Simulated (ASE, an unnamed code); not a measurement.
## How settings change the result for 1/2<111> screw dislocation dipole in a Li-W solid solution (120 atoms)

One fixed geometry of 1/2<111> screw dislocation dipole in a Li-W solid solution (120 atoms) is solved on a ladder of settings. A setting counts as converged where the r.m.s. difference of forces stays under 1 % of the r.m.s. force.

Program: the unnamed code. Level of theory: Kohn-Sham DFT, PBE, PAW (set soft_2), plane waves. Results are calculated unless marked as measured.

Most raw output is cut from this account.

## Step 1: Set-up

The cell holds 120 atoms: 90 Li and 30 W. Cell: a = 33.534 Å, b = 24.247 Å, c = 2.964 Å, α = 93.5°, β = 90.0°, γ = 90.0°. It derives from Li and W. Bcc Li lattice (a = 3.4226 Å, the value set for the mixture), x, y, z along [11-2], [-110], [111], 4 x 5 x 1 period; two opposite 1/2<111> screw dislocations along z, half a cell apart on one glide plane, laid by the isotropic elastic field summed over images, cell tilted by half the Burgers vector; 30 of 120 Li sites given to W at random (lattice constant by Vegard's rule between Li and W); not relaxed, displaced by a Gaussian of 0.02 Å.

Before any run, some limits are plain. The cell is under 6 Å thick along one periodic direction, so every atom has periodic images of itself close by, which move with it. The host structure and its lattice constant were typed by rule, without a check against the phase diagram. No spin–orbit coupling is included, so levels derived from the heavy atoms are approximate.

## Step 2: Plane-wave single point

This run is the reference for what follows, at a cutoff of 420 eV.

input.yaml

```yaml
crystal:
  lattice:
    - [33.53449, 0.0, 0.0]
    - [0.0, 24.20144, -1.48205]
    - [0.0, 0.0, 2.96406]
  atoms:
    - { symbol: Li, position: [0.87597, 0.09949, 0.17492] }
    - { symbol: Li, position: [0.95769, 0.10072, 0.48323] }
    - { symbol: Li, position: [0.75104, 0.99937, 0.16391] }
    - { symbol: Li, position: [0.83318, 0.00121, 0.47407] }
    - { symbol: Li, position: [0.91647, 0.99968, 0.82216] }
    - { symbol: W, position: [0.87434, 0.29986, 0.19452] }
    - { symbol: W, position: [0.95836, 0.30048, 0.4972] }
    - { symbol: W, position: [0.75068, 0.20075, 0.27483] }
    - { symbol: W, position: [0.83387, 0.19943, 0.55108] }
    - { symbol: Li, position: [0.91611, 0.19978, 0.85442] }
    - { symbol: Li, position: [0.62459, 0.09967, 0.24398] }
    - { symbol: Li, position: [0.70783, 0.09945, 0.56164] }
    - { symbol: Li, position: [0.791, 0.10019, 0.88018] }
    - { symbol: W, position: [0.50044, 0.99984, 0.16942] }
    - { symbol: Li, position: [0.58289, 0.0014, 0.50872] }
    - { symbol: Li, position: [0.66629, 0.00016, 0.85049] }
    - { symbol: W, position: [0.87507, 0.50051, 0.10634] }
    - { symbol: W, position: [0.95812, 0.49906, 0.4512] }
    - { symbol: Li, position: [0.74988, 0.40048, 0.43287] }
    - { symbol: W, position: [0.83389, 0.40024, 0.53158] }
    - { symbol: W, position: [0.91622, 0.40104, 0.82606] }
    - { symbol: Li, position: [0.62482, 0.3004, 0.43554] }
    - { symbol: W, position: [0.70901, 0.30126, 0.72917] }
    - { symbol: Li, position: [0.79083, 0.29881, 0.93991] }
    - { symbol: W, position: [0.5001, 0.20072, 0.35207] }
    - { symbol: Li, position: [0.58213, 0.19975, 0.68276] }
    - { symbol: Li, position: [0.6668, 0.20063, 0.98363] }
    - { symbol: Li, position: [0.37488, 0.10015, 0.24496] }
    - { symbol: Li, position: [0.45845, 0.1001, 0.58461] }
    - { symbol: Li, position: [0.54189, 0.1001, 0.93232] }
    - { symbol: Li, position: [0.25072, 0.00015, 0.15638] }
    - { symbol: Li, position: [0.33295, 0.00035, 0.5009] }
    - { symbol: Li, position: [0.41646, 4.0e-05, 0.83539] }
    - { symbol: Li, position: [0.87542, 0.69963, 0.08007] }
    - { symbol: Li, position: [0.95857, 0.70049, 0.42163] }
    - { symbol: Li, position: [0.7501, 0.60061, 0.93272] }
    - { symbol: Li, position: [0.83317, 0.60003, 0.36328] }
    - { symbol: Li, position: [0.91685, 0.6007, 0.75036] }
    - { symbol: Li, position: [0.62521, 0.49892, 0.70637] }
    - { symbol: Li, position: [0.70737, 0.50093, 0.0883] }
    - { symbol: Li, position: [0.79165, 0.49936, 0.68172] }
    - { symbol: Li, position: [0.50117, 0.39846, 0.5804] }
    - { symbol: Li, position: [0.5843, 0.40028, 0.89522] }
    - { symbol: W, position: [0.66718, 0.39985, 0.21271] }
    - { symbol: Li, position: [0.37427, 0.30045, 0.42582] }
    - { symbol: Li, position: [0.45796, 0.30043, 0.77553] }
    - { symbol: Li, position: [0.54214, 0.30004, 0.11908] }
    - { symbol: W, position: [0.24994, 0.20072, 0.25516] }
    - { symbol: W, position: [0.33365, 0.20011, 0.63586] }
    - { symbol: Li, position: [0.41704, 0.20019, 0.00788] }
    - { symbol: Li, position: [0.12482, 0.09799, 0.17805] }
    - { symbol: Li, position: [0.20964, 0.10036, 0.52502] }
    - { symbol: W, position: [0.29159, 0.0999, 0.88537] }
    - { symbol: Li, position: [0.99933, 0.99957, 0.13839] }
    - { symbol: W, position: [0.08348, 0.99975, 0.48307] }
    - { symbol: W, position: [0.16656, 0.00082, 0.81984] }
    - { symbol: Li, position: [0.87631, 0.89843, 0.11492] }
    - { symbol: Li, position: [0.95887, 0.90209, 0.4572] }
    - { symbol: Li, position: [0.75003, 0.79981, 0.06389] }
    - { symbol: Li, position: [0.83316, 0.80056, 0.41264] }
    - { symbol: W, position: [0.91591, 0.80026, 0.77042] }
    - { symbol: Li, position: [0.62577, 0.69991, 0.93265] }
    - { symbol: Li, position: [0.70867, 0.7002, 0.30921] }
    - { symbol: Li, position: [0.79162, 0.70096, 0.6965] }
    - { symbol: W, position: [0.50114, 0.60092, 0.8214] }
    - { symbol: Li, position: [0.58236, 0.6005, 0.15913] }
    - { symbol: Li, position: [0.66715, 0.60086, 0.52045] }
    - { symbol: Li, position: [0.37549, 0.49954, 0.72958] }
    - { symbol: Li, position: [0.45754, 0.49854, 0.02146] }
    - { symbol: Li, position: [0.54114, 0.49908, 0.37751] }
    - { symbol: Li, position: [0.24981, 0.39889, 0.30072] }
    - { symbol: Li, position: [0.33298, 0.39898, 0.8673] }
    - { symbol: Li, position: [0.41704, 0.39964, 0.24129] }
    - { symbol: Li, position: [0.12508, 0.30134, 0.18896] }
    - { symbol: Li, position: [0.20926, 0.30009, 0.56545] }
    - { symbol: Li, position: [0.29313, 0.29955, 0.00862] }
    - { symbol: Li, position: [0.99958, 0.19983, 0.17272] }
    - { symbol: Li, position: [0.08345, 0.20055, 0.52251] }
    [... 36 atom lines left out ...]
    - { symbol: Li, position: [0.2914, 0.90027, 0.77379] }
    - { symbol: Li, position: [1.0e-05, 0.79986, 0.10696] }
    - { symbol: Li, position: [0.08361, 0.79903, 0.44436] }
    - { symbol: W, position: [0.16722, 0.79984, 0.76183] }
    - { symbol: W, position: [0.04125, 0.69956, 0.76652] }
    - { symbol: Li, position: [0.04155, 0.89963, 0.78719] }
kpoints:
  mp_grid: { grid: [1, 1, 7] }
hamiltonian:
  xc: pbe
scf:
  occupations: { method: methfessel_paxton, width: 0.15 }
output:
  forces: true
  stress: true
  populations: true
  dos:
    method: { smearing: { sigma: 0.15 } }
    de: 0.1
    projected: { site_lists: { Li: [Li], W: [W] } }
  eigenvalues: true
  write_density: true
  write_potential: true
  volumetric_format: npy
  elf: true
```

Run with:

```console
dft run input.yaml --threads 4 --pin off --max-ram 8192MiB --backend cpu --events-out ev --progress --plain --runs-dir out
```

Run time: 3.1 min. Hardware: 4 threads of Intel Xeon 6975P-C (Granite Rapids), shared host; peak memory 6.7 GiB.

The program notes that it cut back its work space to fit the memory limit.

Read from the output:

- free energy: -329895.1307 eV
- free energy per atom: -2749.1261 eV/atom
- SCF cycles: 11
- pressure: -10.32 GPa
- r.m.s. force component: 0.6962 eV/Å
- longest force: 3.559 eV/Å
- Fermi energy: 4.734 eV
- levels partly filled by over 2 per cent: 44
- spilling of the projection: 0.01885

The r.m.s. force component of 0.70 eV/Å and the pressure of -10 GPa set the scale for the differences below.

## Step 3: Support functions low

The cell is solved in localised support functions. The level low gives here a grid of 144×108×18 points and a radius of 4.06 Å.

This step: Kohn-Sham DFT, PBE, PAW (set soft_2), localised support functions (low) (unnamed code).

input.yaml, the sections that differ from step 2:

```yaml
scf:
  occupations: { method: methfessel_paxton, width: 0.15 }
  eigensolver: { kind: { support_functions: { accuracy: low } } }
  max_iter: 150
output:
  forces: true
  stress: true
# crystal, kpoints, hamiltonian: as in step 2
```

The job ended after 1.9 min (4 threads; peak memory 4.5 GiB; 7.6 min of CPU time).

The program notes that the band table was not solved further than the SCF left it and it switched symmetry off.

Keys that differ from the reference: support_functions.accuracy = "low" and scf.max_iter = 150.

Forces differ from the reference by 0.34 meV/Å r.m.s., 0.048 % of their size, well within a tolerance of 1 %; the energy by -0.35 meV/atom.

## Step 4: Γ point alone

Dropping to Γ tests how far the cell itself samples the zone.

This step: Kohn-Sham DFT, PBE, PAW (set soft_2), plane waves (unnamed code).

input.yaml, the sections that differ from step 3:

```yaml
kpoints:
  mp_grid: { grid: [1, 1, 1] }
scf:
  occupations: { method: methfessel_paxton, width: 0.15 }
output:
  forces: true
  stress: true
  populations: true
  dos:
    method: { smearing: { sigma: 0.08 } }
    de: 0.1
    projected: { site_lists: { Li: [Li], W: [W] } }
  eigenvalues: true
# crystal, hamiltonian: as in step 3
```

Wall time 22 s (4 threads); peak memory 3.4 GiB.

Forces differ from the reference by 578 meV/Å r.m.s., 83 % of their size, far over a tolerance of 1 %; the energy by -1127 meV/atom and the pressure by -2.8 GPa. The setting is coarser than the default on purpose.

## Step 5: Support functions medium

The level medium is asked for. Here it resolves to the same grid and radius as in the run with support functions low, so the basis is not new.

This step: Kohn-Sham DFT, PBE, PAW (set soft_2), localised support functions (medium) (unnamed code).

input.yaml, the sections that differ from step 4:

```yaml
kpoints:
  mp_grid: { grid: [1, 1, 7] }
scf:
  occupations: { method: methfessel_paxton, width: 0.15 }
  eigensolver: { kind: { support_functions: { accuracy: medium } } }
  max_iter: 150
output:
  forces: true
  stress: true
# crystal, hamiltonian: as in step 4
```

It took 2.1 min on 4 threads; peak memory 4.5 GiB; 8.2 min of CPU time.

Keys that differ from the reference: support_functions.accuracy = "medium" and scf.max_iter = 150.

Forces differ from the reference by 0.29 meV/Å r.m.s., 0.042 % of their size, well within a tolerance of 1 %; the energy by -0.35 meV/atom.

## Step 6: Cost against change

Each row is set against the plane-wave reference (Kohn-Sham DFT, PBE, PAW (set soft_2), plane waves; r.m.s. force component 0.696 eV/Å). Energies are set beside the reference only for runs with its functional, potentials and electron count. Times are for 4 threads of Intel Xeon 6975P-C (Granite Rapids), shared host. The reference's time includes the DOS, ELF and grids, which some other runs skip.

| run | Δ force, r.m.s. (meV/Å) | share of r.m.s. force (%) | Δ energy (meV/atom) | Δ pressure (GPa) | cycles | time | host memory (GiB) |
| --- | --- | --- | --- | --- | --- | --- | --- |
| reference | - | - | - | - | 11 | 3.1 min | 6.7 |
| support functions low | 0.335 | 0.0481 | -0.350 | 0.0023 | 10 | 1.9 min | 4.5 |
| Γ point alone | 578 | 83.0 | -1127 | -2.76 | 12 | 22 s | 3.4 |
| support functions medium | 0.289 | 0.0415 | -0.351 | 0.0022 | 11 | 2.1 min | 4.5 |

## Step 7: The reference in detail

With the settings judged, the reference run is read for its physics.

Length of the force by element:

| element | coordination | atoms | mean length of the force (eV/Å) | spread | least | most |
| --- | --- | --- | --- | --- | --- | --- |
| Li | all | 90 | 0.316 | 0.159 | 0.0179 | 0.551 |
| W | all | 30 | 2.06 | 1.10 | 0.0802 | 3.56 |

Density of states as counts of states in windows of 0.5 eV (from the Fermi level), total and the larger projections:

| from (eV) | to (eV) | total | W d | Li s | W s |
| --- | --- | --- | --- | --- | --- |
| -10 | -7 | 0.0 | 0.0 | 0.0 | 0.0 |
| -7 | -6.5 | 0.2 | 0.0 | 0.0 | 0.2 |
| -6.5 | -6 | 0.6 | 0.0 | 0.1 | 0.5 |
| -6 | -5.5 | 1.0 | 0.0 | 0.2 | 0.7 |
| -5.5 | -5 | 3.2 | 0.2 | 0.8 | 2.2 |
| -5 | -4.5 | 4.3 | 0.3 | 1.2 | 2.8 |
| -4.5 | -4 | 6.7 | 0.8 | 2.0 | 3.8 |
| -4 | -3.5 | 9.2 | 2.0 | 2.3 | 4.7 |
| -3.5 | -3 | 9.3 | 2.7 | 3.0 | 3.4 |
| -3 | -2.5 | 17.5 | 6.4 | 6.8 | 4.1 |
| -2.5 | -2 | 27.3 | 13.8 | 10.3 | 2.6 |
| -2 | -1.5 | 44.4 | 27.8 | 13.4 | 2.0 |
| -1.5 | -1 | 51.2 | 35.4 | 11.9 | 2.0 |
| -1 | -0.5 | 47.7 | 32.6 | 9.6 | 2.2 |
| -0.5 | 0 | 49.0 | 30.7 | 9.8 | 2.3 |
| 0 | 0.5 | 45.8 | 26.7 | 8.0 | 1.5 |
| 0.5 | 1 | 39.4 | 20.8 | 7.1 | 1.1 |
| 1 | 1.5 | 33.9 | 19.8 | 5.2 | 1.0 |
| 1.5 | 2 | 35.2 | 21.5 | 5.0 | 1.1 |

The stored curve holds about 272 of the 690 electrons; the rest, give or take the few that broadening carries across the Fermi level, lie in deeper levels below its range.

The levels nearest the highest filled one (over half full), pooled over k-points and spins:

| level less the highest filled one (eV) | occupation |
| --- | --- |
| -0.0164 | 1.23 |
| -0.0144 | 1.21 |
| -0.0101 | 1.16 |
| -0.0098 | 1.16 |
| -0.0023 | 1.08 |
| 0 | 1.05 |
| 0.0127 | 0.908 |
| 0.0217 | 0.808 |
| 0.0236 | 0.788 |
| 0.0237 | 0.786 |
| 0.0271 | 0.749 |
| 0.0317 | 0.699 |

Electrostatic potential energy in the ab plane at fractional z = 0.442, with atoms of Li and W within 0.2 Å of it. With pseudopotentials it is smooth inside the atoms' cores, unlike the true potential.

Ten even steps from '0' (-29 eV) to '9' (8 eV), each cell a mean:
```
99998621126999888999999999999755799999999999
99999999999999999977899999999999999999999877
99999999999999999731379999989999999999998412
99999999999999999999999999998766799999999989
99999852258998656799999999984000048999889999
99999987789999877899999999997533479999999999
99877899999999998421248999889999999999986322
99766789999999997200027998778999999999985212
99999998899999999988899999999999999999889999
99999851158999888999999999999877899985126999
99999988889999999999999999888999999998889999
99999999999999999853479861000489998899999999
99999999999999999865689973112589999899999999
99999987789999999999998889999999999998889999
89999852269999878899985468999999999997668999
99999999999999999999999999999999999999999999
99999999998789999854589999999999851268999999
99999999999999999987889999999999987789999999
89999975579999999999852236898533479999999998
89999974468999999999841126897311269999999997
99999999999999999998899999999998999999999999
99877899998889999842379999889999986689998645
99999998899999999998899999999999999999999988
99998510015999888999999899999643689999999999
```
Columns run along a (16.0 Å, from fractional 0.00 to 0.48 of the cell; values clipped at the 3rd and 97th percentile), rows up along b (24.2 Å). Atoms in or near the plane, at fractional coordinates: Li at (0.33, 0.00), Li at (0.37, 0.30), W at (0.08, 0.00), Li at (0.42, 0.60), Li at (0.21, 0.50), W at (0.29, 0.50), Li at (0.08, 0.40), Li at (0.46, 0.90), W at (0.33, 0.80), W at (0.21, 0.70), Li at (0.08, 0.60), Li at (0.21, 0.90), Li at (0.08, 0.80).

ELF in the ab plane at fractional z = 0.442, with atoms of Li and W within 0.2 Å of it. It is the smooth field of the valence electrons, not physical close to the nuclei.

Values in units of 1e-1, 13 rows by 16 columns, each cell a mean:
```
4.2 4.4 4.7 3.8 3.7 3.2 3.6 3.9 3.4 4.5 3.2 3.8 4.6 5.3 3.8 3.0
4.8 3.0 4.5 3.5 2.8 3.6 3.3 3.5 3.3 3.1 3.3 4.2 3.5 4.9 2.9 4.7
2.5 4.4 3.1 2.6 4.1 2.9 3.2 4.2 2.1 4.2 4.1 5.4 3.5 2.6 1.4 4.7
3.6 3.5 3.2 3.0 2.5 3.8 4.7 4.4 3.8 2.2 2.3 4.3 4.4 4.1 2.7 4.7
3.8 3.5 3.3 3.1 3.5 4.1 4.1 4.0 4.1 2.8 2.0 3.8 5.2 3.6 2.5 3.5
3.1 3.8 3.9 4.0 5.2 2.5 2.8 4.0 4.4 4.1 3.1 2.5 3.4 2.8 3.6 4.0
4.3 2.7 5.2 4.2 2.3 4.7 2.4 3.1 3.6 5.1 4.7 4.2 1.7 3.9 6.2 4.1
2.3 4.4 3.7 2.9 4.4 3.5 4.1 3.0 2.8 3.2 4.9 4.6 5.1 2.2 2.3 5.0
4.6 5.2 3.8 2.6 3.1 4.0 3.3 3.0 2.6 4.2 5.4 4.5 4.4 3.4 4.6 4.2
4.0 3.7 4.6 4.3 3.5 4.1 2.9 2.8 3.4 4.1 3.9 2.9 3.9 2.8 4.0 3.4
2.2 4.1 3.1 2.3 5.3 4.5 5.4 3.1 4.8 3.3 3.3 4.6 3.3 4.5 4.1 4.0
4.7 3.5 4.1 2.9 1.0 3.6 2.2 3.0 3.9 3.9 4.0 3.7 1.4 2.1 2.7 2.6
2.9 3.5 4.6 3.9 4.0 3.7 3.9 3.1 2.5 5.0 3.8 3.8 3.3 4.7 4.6 3.5
```
Columns run along a (16.0 Å, from fractional 0.00 to 0.48 of the cell), rows up along b (24.2 Å). Atoms in or near the plane, at fractional coordinates: Li at (0.33, 0.00), Li at (0.37, 0.30), W at (0.08, 0.00), Li at (0.42, 0.60), Li at (0.21, 0.50), W at (0.29, 0.50), Li at (0.08, 0.40), Li at (0.46, 0.90), W at (0.33, 0.80), W at (0.21, 0.70), Li at (0.08, 0.60), Li at (0.21, 0.90), Li at (0.08, 0.80).

Within 0.4 eV of the Fermi level the largest share is W d (73 % of the projected weight).

## Step 8: Distances and neighbours

Bonds and neighbours are counted at the geometry of the runs.

Density 4.24 g/cm³, 20.05 Å³ an atom.

g(r), total and by pair (bins of 0.2 Å):

| r (Å) | total | Li-Li | Li-W | W-W |
| --- | --- | --- | --- | --- |
| 2.70 | 0.03 | 0.03 | 0.05 | 0.00 |
| 2.90 | 5.83 | 6.41 | 4.16 | 10.92 |
| 3.10 | 1.39 | 1.43 | 1.18 | 2.26 |
| 3.30 | 1.62 | 1.64 | 1.53 | 1.93 |
| 3.50 | 2.25 | 2.34 | 2.12 | 2.29 |
| 3.70 | 0.14 | 0.12 | 0.19 | 0.00 |
| 3.90 | 0.04 | 0.01 | 0.10 | 0.00 |
| 4.10 | 0.01 | 0.01 | 0.00 | 0.00 |
| 4.30 | 0.03 | 0.00 | 0.08 | 0.00 |
| 4.50 | 0.08 | 0.07 | 0.09 | 0.10 |
| 4.70 | 0.81 | 0.79 | 0.84 | 0.76 |
| 4.90 | 2.93 | 2.96 | 2.95 | 2.60 |
| 5.10 | 0.26 | 0.27 | 0.20 | 0.58 |
| 5.30 | 0.15 | 0.12 | 0.19 | 0.15 |
| 5.50 | 1.31 | 1.37 | 1.18 | 1.54 |
| 5.70 | 3.78 | 3.71 | 3.99 | 3.08 |
| 5.90 | 2.01 | 2.13 | 1.63 | 3.17 |
| 6.10 | 0.39 | 0.40 | 0.39 | 0.40 |
| 6.30 | 0.09 | 0.07 | 0.14 | 0.05 |
| 6.50 | 0.11 | 0.11 | 0.09 | 0.20 |
| 6.70 | 0.34 | 0.33 | 0.39 | 0.19 |
| 6.90 | 0.45 | 0.44 | 0.49 | 0.31 |
| 7.10 | 0.32 | 0.32 | 0.30 | 0.42 |
| 7.30 | 0.88 | 0.83 | 0.92 | 1.07 |
| 7.50 | 3.17 | 3.21 | 3.19 | 2.62 |
| 7.70 | 1.84 | 1.86 | 1.80 | 1.91 |
| 7.90 | 0.54 | 0.50 | 0.57 | 0.68 |

The surroundings of Li108, picked at random, nearest first, numbered as they follow in the input and with coordinates relative to it.

| atom | x | y | z | distance (Å) | Fx | Fy | Fz (eV/Å) |
| --- | --- | --- | --- | --- | --- | --- | --- |
| Li108 | 0.00 | 0.00 | 0.00 | 0.00 | 0.04 | 0.28 | 0.10 |
| W107 | -2.79 | -0.02 | -0.82 | 2.91 | -1.38 | 2.11 | 0.38 |
| W87 | 2.82 | -0.02 | 0.87 | 2.95 | 1.35 | 2.18 | 0.61 |
| Li108 | 0.00 | 0.00 | -2.96 | 2.96 | 0.04 | 0.28 | 0.10 |
| Li108 | 0.00 | 0.00 | 2.96 | 2.96 | 0.04 | 0.28 | 0.10 |
| Li103 | -1.38 | 2.40 | 1.08 | 2.97 | -0.08 | -0.23 | -0.08 |
| W104 | 1.40 | 2.44 | -0.98 | 2.98 | 1.41 | -1.81 | -0.32 |
| Li90 | -1.38 | -2.42 | 1.10 | 2.99 | 0.04 | -0.12 | -0.02 |
| Li91 | 1.43 | -2.39 | -1.14 | 3.01 | -0.05 | -0.19 | 0.03 |
| Li91 | 1.43 | -2.39 | 1.82 | 3.33 | -0.05 | -0.19 | 0.03 |
| Li103 | -1.38 | 2.40 | -1.88 | 3.35 | -0.08 | -0.23 | -0.08 |
| Li90 | -1.38 | -2.42 | -1.86 | 3.35 | 0.04 | -0.12 | -0.02 |
| W104 | 1.40 | 2.44 | 1.99 | 3.44 | 1.41 | -1.81 | -0.32 |
| W87 | 2.82 | -0.02 | -2.09 | 3.51 | 1.35 | 2.18 | 0.61 |
| W107 | -2.79 | -0.02 | 2.15 | 3.52 | -1.38 | 2.11 | 0.38 |

## Step 9: Outcome

- free energy per atom: -2749.1261 eV/atom
- density: 4.238 g/cm³
- pressure: -10.32 GPa
- r.m.s. force component: 0.6962 eV/Å
- wall time of the 4 DFT runs: 7.5 min

No finished run tests a higher cutoff or a denser k-mesh on its own, so convergence there is open, and in a cell without a clear gap sampling can be the largest error. Of the numerical variants, support functions medium (0.042 %) and support functions low (0.048 %) stay within 1 % of the reference; Γ point alone (83 %) lies over 1 %. Differences between support functions and plane waves include what basis error the plane-wave run still has.

44 levels are partly filled, by over 2 % (on the run's k-points), as in a metal.

**Limits.** The geometry was built by rule, was displaced at random and isn't relaxed at this level: its force components are 0.70 eV/Å r.m.s. The stress is far from hydrostatic: its diagonal is -7.6, -7.1, -16.2 GPa, compression counted positive. The pressure of -10 GPa means that a free cell would contract at this level.

[Logs are printed without paths, hosts, clocks, repeated set-up lines and the standing remarks that a program may print on its own settings, such as how far it seeks lower states.]

[Hosts, paths, dates, database ids (printed as entryN), source tags and the programs' standing remarks are cut or masked in the printed files.]
